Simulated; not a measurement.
The electronic bands computed for InAs wire along [111], 38 atoms a period, H-terminated.

Level of theory: DFT PBE, plane waves, PAW; bands of a perfect wire; PAW set soft_1. Run with cutoff 420 eV, 1×1×8 k-mesh, Fermi-Dirac occupations, smearing width 0.05 eV, PAW set soft 1. The program's warnings: k point list ram cut, slots ram shed and xc potential rough in thin density.

Electronic bands along the path, in eV, zero at the Fermi level; v1 is the highest filled band, c1 the lowest empty one:

```csv
point,v4,v3,v2,v1,c1,c2,c3,c4
Γ,-1.33,-1.18,-1.18,-0.84,0.85,1.59,1.60,1.60
halfway,-1.37,-1.19,-1.18,-1.18,1.08,1.42,1.42,1.55
Z,-1.34,-1.33,-1.25,-1.25,1.25,1.35,1.35,1.53
```

Read off the main features.

The 562 valence electrons fill 281 bands exactly, which allows a gap. On this path the gap is direct, 1.68 eV, with the valence top at Γ and the conduction bottom at Γ.

Measured cost: 2.2 h on 4 threads of Arm Neoverse V1, shared host (SCF, bands and DOS, PBE, In19As19H30, 68 atoms, k-mesh 1×1×8, cutoff 420 eV).

[Logs are printed without paths, hosts, clocks, repeated set-up lines and the standing remarks that a program may print on its own settings, such as how far it seeks lower states.]

[Hosts, paths, dates, database ids (printed as entryN), source tags and the programs' standing remarks are cut or masked in the printed files.]
